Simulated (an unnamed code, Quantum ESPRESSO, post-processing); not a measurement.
# Screening and band shifts of 1T-VO2, 1 layer, part 5 of 6

Aim: how 1T-VO2, 1 layer screens a field along its normal, and what the field does to its bands.

Quantum ESPRESSO 7.5; plane-wave DFT, LDA, GBRV ultrasoft pseudopotentials; geometry and cross-check by the unnamed code with PAW datasets.

So far. Step 11 (Ground state: field 0.3 V/Å): The dipole goes from 0.0000 to 0.0368 e Å, 0.1227 e Å per V/Å. Step 12 (Electrostatic potential): The slope in the vacuum is 0.300 eV/Å for an applied 0.30 V/Å, as it should be.

### Step 13. Bands along a path: field 0.3 V/Å

Input file f3.bands.in:

```
&control
  prefix = 'f3.bands'
  outdir = './out'
  pseudo_dir = './pseudo'
  calculation = 'bands'
  tefield = .true.
  dipfield = .true.
/
&system
  ibrav = 0
  nat = 3
  ntyp = 2
  ecutwfc = 40
  ecutrho = 200
  occupations = 'smearing'
  smearing = 'fd'
  degauss = 0.004
  edir = 3
  emaxpos = 0.97
  eopreg = 0.04
  eamp = 0.00583407
  nbnd = 18
  nspin = 2
  starting_magnetization(2) = 0.17
/
&electrons
  conv_thr = 1e-07
  mixing_beta = 0.4
  electron_maxstep = 120
  mixing_mode = 'local-TF'
/
ATOMIC_SPECIES
  O   15.9990  o_lda_v1.2.uspp.F.UPF
  V   50.9415  v_lda_v1.4.uspp.F.UPF
CELL_PARAMETERS angstrom
  2.88449999302507 -0.00000000000000 -0.00000000000000
  -1.44224999651254 2.49805027117575 -0.00000000000000
  -0.00000000000000 -0.00000000000000 19.28155417720000
ATOMIC_POSITIONS crystal
  O   0.666666666667 0.333333333333 0.448355595993
  V   0.000000000000 -0.000000000000 0.500000002581
  O   0.333333333333 0.666666666667 0.551644401427
K_POINTS crystal_b
4
  0.0000000000 0.0000000000 0.0000000000 14
  0.5000000000 0.0000000000 0.0000000000 14
  0.3333333333 0.3333333333 0.0000000000 14
  0.0000000000 0.0000000000 0.0000000000 1
```

The run is started by

```console
$ cp -r out/f3.save out/f3.bands.save
$ cp out/f3.xml out/f3.bands.xml
$ OMP_NUM_THREADS=1 mpirun -n 4 pw.x -nk 4 -in f3.bands.in > f3.bands.out
```

Numbers of over 12 decimals in the logs are rounded to 6 here.

Output:

```text
[banner, memory and clock lines left out]
Program PWSCF v.7.5 starts
[citation notice left out]

[...]
bravais-lattice index     =            0
     lattice parameter (alat)  =       5.4509  a.u.
     unit-cell volume          =     937.5844 (a.u.)^3
     number of atoms/cell      =            3
     number of atomic types    =            2
     number of electrons       =        25.00
     number of Kohn-Sham states=           18
     kinetic-energy cutoff     =      40.0000  Ry
     charge density cutoff     =     200.0000  Ry
     Exchange-correlation=  SLA  PZ   NOGX NOGC
                           (   1   1   0   0   0   0   0)

[...]
PseudoPot. # 1 for O  read from file:
     ./pseudo/o_lda_v1.2.uspp.F.UPF
     Pseudo is Ultrasoft + core correction, Zval =  6.0
     Generated by new atomic code, or converted to UPF format
     Using radial grid of  737 points,  5 beta functions with:
                l(1) =   0
                l(2) =   0
                l(3) =   1
                l(4) =   1
                l(5) =   2
     Q(r) pseudized with  8 coefficients,  rinner =    0.900   0.900   0.900
                                                       0.900   0.900

     PseudoPot. # 2 for V  read from file:
     ./pseudo/v_lda_v1.4.uspp.F.UPF
     Pseudo is Ultrasoft + core correction, Zval = 13.0
     Generated by new atomic code, or converted to UPF format
     Using radial grid of  853 points,  6 beta functions with:
                l(1) =   0
                l(2) =   0
                l(3) =   1
                l(4) =   1
                l(5) =   2
                l(6) =   2
     Q(r) pseudized with  8 coefficients,  rinner =    1.100   1.100   1.100
                                                       1.100   1.100

     atomic species   valence    mass     pseudopotential
     O                 6.00    15.99900     O ( 1.00)
     V                13.00    50.94150     V ( 1.00)

     Starting magnetic structure
     atomic species   magnetization
     O               0.000
     V               0.170

     No symmetry found

[...]
number of k points=    43  Fermi-Dirac smearing, width (Ry)=  0.0040
[...]
Dense  grid:    44877 G-vectors     FFT dimensions: (  25,  25, 180)

     Smooth grid:    31803 G-vectors     FFT dimensions: (  24,  24, 150)

     Check: negative core charge=   -0.000002
     Generating pointlists ...
     new r_m :   0.2775 (alat units)  1.5125 (a.u.) for type    1
     new r_m :   0.2775 (alat units)  1.5125 (a.u.) for type    2

     The potential is recalculated from file :
     ./out/f3.bands.save/charge-density

     negative rho (up, down):  6.219E-04 1.681E-03

     Adding external electric field

     Computed dipole along edir(3) :
        Dipole                0.0696 Ry au,          0.1768 Debye
        Dipole field          0.0009 Ry au,

        E field amplitude [Ha a.u.]:  5.8341E-03
        Potential amp.        0.3429 Ry
        Total length         34.9794 bohr

     Adding external electric field

     Computed dipole along edir(3) :
        Dipole                0.0696 Ry au,          0.1768 Debye
        Dipole field          0.0009 Ry au,

        E field amplitude [Ha a.u.]:  5.8341E-03
        Potential amp.        0.3429 Ry
        Total length         34.9794 bohr

     Starting wfcs are   18 randomized atomic wfcs

     Band Structure Calculation
     Davidson diagonalization with overlap

     ethr =  4.00E-10,  avg # of iterations = 36.5

     End of band structure calculation

 ------ SPIN UP ------------

          k = 0.0000 0.0000 0.0000 (  4069 PWs)   bands (ev):

   -68.5940 -42.6338 -42.6133 -42.6133 -22.7405 -20.8454  -9.3906  -9.0899
    -9.0899  -5.9719  -5.3817  -5.3817  -3.7604  -3.7604  -1.9346   0.6414
     0.6414   2.0549

          k = 0.0357 0.0206 0.0000 (  4095 PWs)   bands (ev):

   -68.5932 -42.6326 -42.6192 -42.6145 -22.7228 -20.8520  -9.3703  -9.1071
    -9.0762  -5.9404  -5.4774  -5.4332  -3.7207  -3.7097  -1.9362   0.5980
     0.6333   2.0870

[...]
```

Band numbers count within the set of bands kept for display. Electronic bands along the path, in eV, zero at the Fermi level; # counts the bands kept:

```
  point  up #6  up #7  up #8  up #9  down #6  down #7  down #8  down #9
      Γ  -2.33  -0.71  -0.71   1.12    -2.31     0.19     0.19     1.96
halfway  -2.31  -0.22   0.24   0.95    -2.27     0.53     1.03     1.79
      M  -3.04  -0.38   0.23   0.62    -2.98     0.42     1.12     1.50
halfway  -3.18  -0.23   0.39   0.65    -3.10     0.67     1.21     1.43
      K  -3.57  -0.30   0.66   0.67    -3.51     0.70     1.39     1.40
halfway  -2.32   0.00   0.34   0.81    -2.27     0.84     1.00     1.68
      Γ  -2.33  -0.71  -0.71   1.12    -2.31     0.19     0.19     1.96
```

Upper empty bands that drop with the field can be states of the vacuum, held by the sawtooth; they depend on the cell's width.

### Step 14. Density by pp.x

plot_num = 0 writes the valence density.

Input file f0.rho.in:

```
&inputpp
  prefix = 'f0'
  outdir = './out'
  filplot = 'f0.rho.dat'
  plot_num = 0
/
```

The run is started by

```console
$ OMP_NUM_THREADS=1 mpirun -n 4 pp.x -in f0.rho.in > f0.rho.out
```

Output:

```text
[banner, memory and clock lines left out]
Program POST-PROC v.7.5 starts

          URL

     ./out/f0.save/

     IMPORTANT: XC functional enforced from input :
     Exchange-correlation= PZ
                           (   1   1   0   0   0   0   0)
     Any further DFT definition will be discarded
     Please, verify this is what you really want

     Check: negative core charge=   -0.000002

     negative rho (up, down):  6.221E-04 1.681E-03

     Adding external electric field

     Computed dipole along edir(3) :
        Dipole                0.0000 Ry au,          0.0000 Debye
        Dipole field          0.0000 Ry au,

        Potential amp.       -0.0000 Ry
        Total length         34.9794 bohr

     Adding external electric field

     Computed dipole along edir(3) :
        Dipole                0.0000 Ry au,          0.0000 Debye
        Dipole field          0.0000 Ry au,

        Potential amp.       -0.0000 Ry
        Total length         34.9794 bohr

     Calling punch_plot, plot_num =   0
     Writing data to file  f0.rho.dat
     Message from routine chdens:
     namelist plot not found or invalid, exiting
```

Read from the output:

* electrons by integration: 25.00 e

Mean over planes. Valence density, planar mean against z:

z (Å), valence density, planar mean (e/Å³) and a bar:
```
      6.0       0.00 
      6.5       0.00 
      7.0       0.00 
      7.5       0.03 #
      8.0       0.23 ####
      8.5       0.93 ################
      9.0       0.94 ################
      9.5       1.72 ##############################
     10.0       1.37 ########################
     10.5       1.03 ##################
     11.0       0.60 ##########
     11.5       0.10 ##
     12.0       0.01 
     12.5       0.00 
     13.0       0.00 
     13.5       0.00
```

Valence density in the ca plane at fractional y = 0.333, with atoms of O within 0.2 Å of it. It is the smooth field of the valence electrons, not physical close to the nuclei.

Ten steps, logarithmic in the rise over the least value, from '0' (0.0 e/Å³) to '9' (6.1 e/Å³), each cell a mean:
```
00000000000000000024665433321000000000000000
00000000000000000136997432210000000000000000
00000000000000000147998532110000000000000000
00000000000000000136887432211000000000000000
00000000000000000024555433331000000000000000
00000000000000000012334555542100000000000000
00000000000000000001234555543100000000000000
00000000000000000012344554432100000000000000
```
Columns run along c (16.0 Å, from fractional 0.06 to 0.89 of the cell), rows up along a (2.9 Å). Atoms in or near the plane, at fractional coordinates: O at (0.45, 0.67).

The density integrates to 25.000 electrons, as the 25 of the input ask.

### Step 15. Density by pp.x

Input file f2.rho.in:

```
&inputpp
  prefix = 'f2'
  outdir = './out'
  filplot = 'f2.rho.dat'
  plot_num = 0
/
```

The run is started by

```console
$ OMP_NUM_THREADS=1 mpirun -n 4 pp.x -in f2.rho.in > f2.rho.out
```

### Step 16. Charge moved by a field of 0.2 V/Å

Numbers from this step:

- largest charge moved across a plane: 0.001033 e/Å²
- dipole step: -0.6159 eV

Planar mean against z:

z (Å), planar mean (e/Å³) and a bar from the least value:
```
        4    0.00000 ##############
        5    0.00000 ##############
        6    0.00001 ##############
        7    0.00015 #################
        8    0.00079 ##############################
        9    0.00025 ###################
       10   -0.00003 #############
       11   -0.00065 
       12   -0.00028 ########
       13   -0.00002 #############
       14    0.00000 ##############
       15    0.00000 ##############
```

Table of running integral, electrons below z by z:

```
z (Å)  running integral, electrons below z (e/Å²)
  4.5                                      7.0e-8
  5.0                                      2.8e-7
  5.5                                      1.1e-6
  6.0                                      4.5e-6
  6.5                                      1.8e-5
  7.0                                      6.7e-5
  7.5                                      2.2e-4
  8.0                                      5.6e-4
  8.5                                      8.5e-4
  9.0                                     0.00101
  9.5                                     0.00103
 10.0                                     0.00102
 10.5                                      9.0e-4
 11.0                                      6.8e-4
 11.5                                      3.1e-4
 12.0                                      9.8e-5
 12.5                                      2.6e-5
 13.0                                      6.5e-6
 13.5                                      1.5e-6
 14.0                                      3.6e-7
 14.5                                      8.4e-8
```

### Step 17. Polarisability from the dipole between 0 and 0.1 V/A

Read from the output:

| Item | Value |
| --- | --- |
| change of slope in the vacuum | 0.10000 eV/Å |
| polarisability a cell | 1.766 Å³ |
| sheet polarisability 4πα/A | 3.079 Å |

The change of the potential energy, second field less first by z:

```csv
z (Å),"change of the potential energy, second field less first (eV)"
0.0,-0.405
0.5,-0.760
1.0,-0.710
1.5,-0.660
2.0,-0.610
2.5,-0.560
3.0,-0.510
3.5,-0.460
4.0,-0.410
4.5,-0.360
5.0,-0.310
5.5,-0.260
6.0,-0.210
6.5,-0.160
7.0,-0.112
7.5,-0.0668
8.0,-0.0321
8.5,-0.0134
9.0,-0.00469
9.5,-9.1e-4
10.0,0.00244
10.5,0.00764
11.0,0.0199
11.5,0.0457
12.0,0.0861
12.5,0.133
13.0,0.182
13.5,0.232
14.0,0.282
14.5,0.332
15.0,0.382
15.5,0.432
16.0,0.482
16.5,0.532
17.0,0.582
17.5,0.632
18.0,0.682
18.5,0.732
19.0,0.159
```

### Step 18. Dipole against field

Table of dipole along the normal, dipole moment by applied field:

```
applied field (V/Å)  dipole along the normal, dipole moment (e·Å)
              0.000                                             0
              0.100                                        0.0123
              0.200                                        0.0245
              0.300                                        0.0368
```

### Step 19. Cross-check with the unnamed code: field 0.1 V/Å

As a check, the same structure is run in the unnamed code.

Level of this step: plane-wave DFT, PBE, unnamed-code PAW (unnamed code).

Input file input.yaml:

```yaml
crystal:
  lattice:
    - [2.884499993, 0.0, 0.0]
    - [-1.4422499965, 2.4980502712, 0.0]
    - [0.0, 0.0, 19.2815541772]
  atoms:
    - { symbol: O, position: [0.6666666667, 0.3333333333, 0.448355596] }
    - { symbol: V, position: [0.0, 0.0, 0.5000000026], spin: 1.0 }
    - { symbol: O, position: [0.3333333333, 0.6666666667, 0.5516444014] }
magnetization:
  spin_polarized: true
kpoints:
  mp_grid: { grid: [12, 12, 1] }
hamiltonian:
  xc: pbe
scf:
  occupations: { method: fermi_dirac, width: 0.054 }
  convergence: { dr2_threshold: 1.0e-09 }
efield:
  axis: 3
  dipole_correction: true
  ramp_position: 0.97
  ramp_width: 0.04
  amplitude: 0.1
output:
  write_potential: true
  write_density: true
  volumetric_format: npy
```

The run is started by

```console
$ dft run input.yaml --threads 4 --pin off --max-ram 8192MiB --backend cpu --events-out ev --progress --plain --runs-dir out
```

Output:

```text
[...]
Crystal: 3 atoms, lattice volume = 138.936 Å³
Basis set: ecut = 420 eV, 2717 PW (Γ)
Bands: 17, of which v1, the nominal top of the filled ones, is band 13 counted from 1 (12 counted from 0)
Symmetry: 6 space group operations
k-points: 19 of 144 (time reversal used)
[...]
Starting moments: Σ|m| = 1 μB on 1 of 3 sites
[...]
SCF iter   1: F=—  HF=-4053.446154 eV  |F-HF|=—  |Δ(HF+E_count)|=         —  Δρ=5.35e-2 (↑5.35e-2 ↓5.06e-2)  dr2=1.55e1  dr2_m=3.18e-2  M=0.988 μB ∫|m|=0.991 μB  β_m=1.00  ethr=3.10e-3  p=0.016 e·Å  D=2.06e-2 V/Å  ΔV_dip=-0.40 eV  dr2_dipole=8.14e-5  V_vac-E_F(+/−)=8.05/6.76 eV  ⟨swp⟩=7.9  Hψ=3990  notcnv=0
[...]
SCF iter   2: F=—  HF=-4050.404793 eV  |F-HF|=—  |Δ(HF+E_count)|=    3.04e0  Δρ=3.03e-2 (↑2.78e-2 ↓3.03e-2)  dr2=5.29e0  dr2_m=5.50e-3  M=1.000 μB ∫|m|=1.014 μB  β_m=0.48  ethr=3.10e-3  p=0.014 e·Å  D=1.85e-2 V/Å  ΔV_dip=-0.36 eV  dr2_dipole=2.56e-5  V_vac-E_F(+/−)=7.50/6.16 eV  ⟨swp⟩=3.9  Hψ=1965  notcnv=0
density mixer auto → msr1: a metal under ldos (density of states about μ 1.56 of a free-electron gas's, 12 screened modes)
SCF iter   3: F=—  HF=-4048.895608 eV  |F-HF|=—  |Δ(HF+E_count)|=    1.51e0  Δρ=8.32e-3 (↑8.32e-3 ↓5.81e-3)  dr2=4.74e-2  dr2_m=2.95e-2  M=1.000 μB ∫|m|=1.067 μB  β_m=0.61  ethr=3.10e-3  p=0.012 e·Å  D=1.57e-2 V/Å  ΔV_dip=-0.30 eV  dr2_dipole=3.39e-6  V_vac-E_F(+/−)=7.21/5.82 eV  ⟨swp⟩=3.3  Hψ=1677  notcnv=0
[...]
SCF iter  11: F=-4048.937971 eV  HF=-4048.937971 eV  |F-HF|=1.64e-11  |Δ(HF+E_count)|=  1.03e-10  Δρ=2.45e-7 (↑2.45e-7 ↓2.00e-7)  dr2=7.52e-11  dr2_m=4.13e-11  M=1.000 μB ∫|m|=1.096 μB  ethr=4.00e-12  p=0.012 e·Å  D=1.59e-2 V/Å  ΔV_dip=-0.31 eV  dr2_dipole=2.94e-13  V_vac-E_F(+/−)=7.19/5.80 eV  ⟨swp⟩=2.4  Hψ=2643  notcnv=0
SCF 1 converged in 11 iterations: F = -4048.937971 eV  dr2 = 7.52e-11
[...]
SCF converged after 11 iterations
Magnetization: 1.0000 μB (13.0000 up, 12.0000 down)
Absolute magnetization: 1.0970 μB (∫|ρ↑−ρ↓|, with the PAW one-centre terms)
[...]
Per-site moments (μB) at R_I (Å): [(-0.013791, 0.800402), (0.788345, 0.800402), (-0.014042, 0.800402)]
Free energy (F): -4048.937971 eV
[...]
Internal energy: -4048.921387 eV  (E = F + TS)
E sigma→0 (E₀):  -4048.929679 eV
Entropy (-TS):   -0.016583 eV (-5.528 meV/atom)
Fermi energy:    -2.794421 eV
Dipole field:    D = 0.015947 V/Å  (p = 0.012244 e·Å, saw-weighted, corrected)
Work function:   not extracted (applied field tilts the vacuum); planar V_es + V_field profile in the machine report
[...]
--- Band table (eV; the first three rows and the last of 38) ---
  k-point 0 ↑: bands = [... 9 lower, -5.6119, -5.0404, -5.0404, -3.4884, -3.4884, -1.7051, 1.0030, 1.0030]
  k-point 1 ↑: bands = [... 9 lower, -5.5623, -5.4002, -5.2870, -3.3176, -3.2497, -1.7140, 0.7877, 0.9637]
  k-point 2 ↑: bands = [... 9 lower, -6.4793, -5.7338, -5.1285, -3.1065, -2.8374, -1.7592, 0.3654, 0.8811]
  k-point 18 ↓: bands = [... 9 lower, -6.5789, -6.5583, -6.2429, -1.8194, -1.2217, -1.2189, 1.0420, 1.0445]
```

Wall time 5.1 s (4 threads); peak memory 0.44 GiB.

Numbers from this step:

| Quantity | Value |
| --- | --- |
| free energy | -4048.9380 eV |
| energy at zero smearing | -4048.9297 eV |
| smearing term TS | 0.01658 eV |
| Fermi energy | -2.794 eV |
| magnetization | 1.0000 μB |
| absolute magnetization | 1.097 μB |
| site moments | -0.01379, 0.7883, -0.01404 μB |
| dipole along the normal | 0.01224 e·Å |

Site moment by atom:

```csv
atom,site moment (μB)
O1,-0.014
V2,0.788
O3,-0.014
```

At 0.1 V/Å the unnamed code's dipole is 0.0122 e Å against 0.0123 from pw.x, under another functional.

### Step 20. The same in the unnamed code: field -0.1 V/Å

input.yaml is the input of step 19 with these lines changed:

```diff
@@ -23,3 +23,3 @@
   ramp_width: 0.04
-  amplitude: 0.1
+  amplitude: -0.1
 output:
```

Output:

```text
[...]
Crystal: 3 atoms, lattice volume = 138.936 Å³
Basis set: ecut = 420 eV, 2717 PW (Γ)
Bands: 17, of which v1, the nominal top of the filled ones, is band 13 counted from 1 (12 counted from 0)
Symmetry: 6 space group operations
k-points: 19 of 144 (time reversal used)
[...]
Starting moments: Σ|m| = 1 μB on 1 of 3 sites
[...]
k-point 0 ↑: bands = [... 9 lower, -5.6443, -5.0728, -5.0728, -3.5208, -3.5208, -1.7375, 0.9706, 0.9706]
  k-point 1 ↑: bands = [... 9 lower, -5.5947, -5.4326, -5.3194, -3.3500, -3.2821, -1.7464, 0.7553, 0.9313]
  k-point 2 ↑: bands = [... 9 lower, -6.5117, -5.7662, -5.1609, -3.1389, -2.8698, -1.7916, 0.3330, 0.8487]
  k-point 18 ↓: bands = [... 9 lower, -6.6114, -6.5907, -6.2753, -1.8518, -1.2541, -1.2513, 1.0096, 1.0121]
[key lines of the parts left out:]
SCF converged after 11 iterations
Magnetization: 1.0000 μB (13.0000 up, 12.0000 down)
Free energy (F): -4048.937971 eV
Fermi energy:    -2.826833 eV
Dipole field:    D = -0.015953 V/Å  (p = -0.012249 e·Å, saw-weighted, corrected)
```

Wall time 5 s (4 threads); peak memory 0.45 GiB.

This step gave:

```
Fermi energy            : -2.827 eV
site moments            : -0.01404, 0.7883, -0.01379 μB
dipole along the normal : -0.01225 e·Å
```

### Step 21. Dipole against field, the unnamed code

The dipole along the normal, dipole moment by applied field:

```csv
applied field (V/Å),"dipole along the normal, dipole moment (e·Å)"
-0.1000,-0.0122
0.0000,-2.8e-6
0.1000,0.0122
```

(Part 5 of 6 ends here.)

[Logs are printed without paths, hosts, clocks, repeated set-up lines and the standing remarks that a program may print on its own settings, such as how far it seeks lower states.]

[Hosts, paths, dates, database ids (printed as entryN), source tags and the programs' standing remarks are cut or masked in the printed files.]

[Maps of the electrostatic potential energy from the unnamed code leave out the sawtooth potential of an applied field or a dipole correction, so their vacuum need not be flat; planar profiles and work functions include it.]
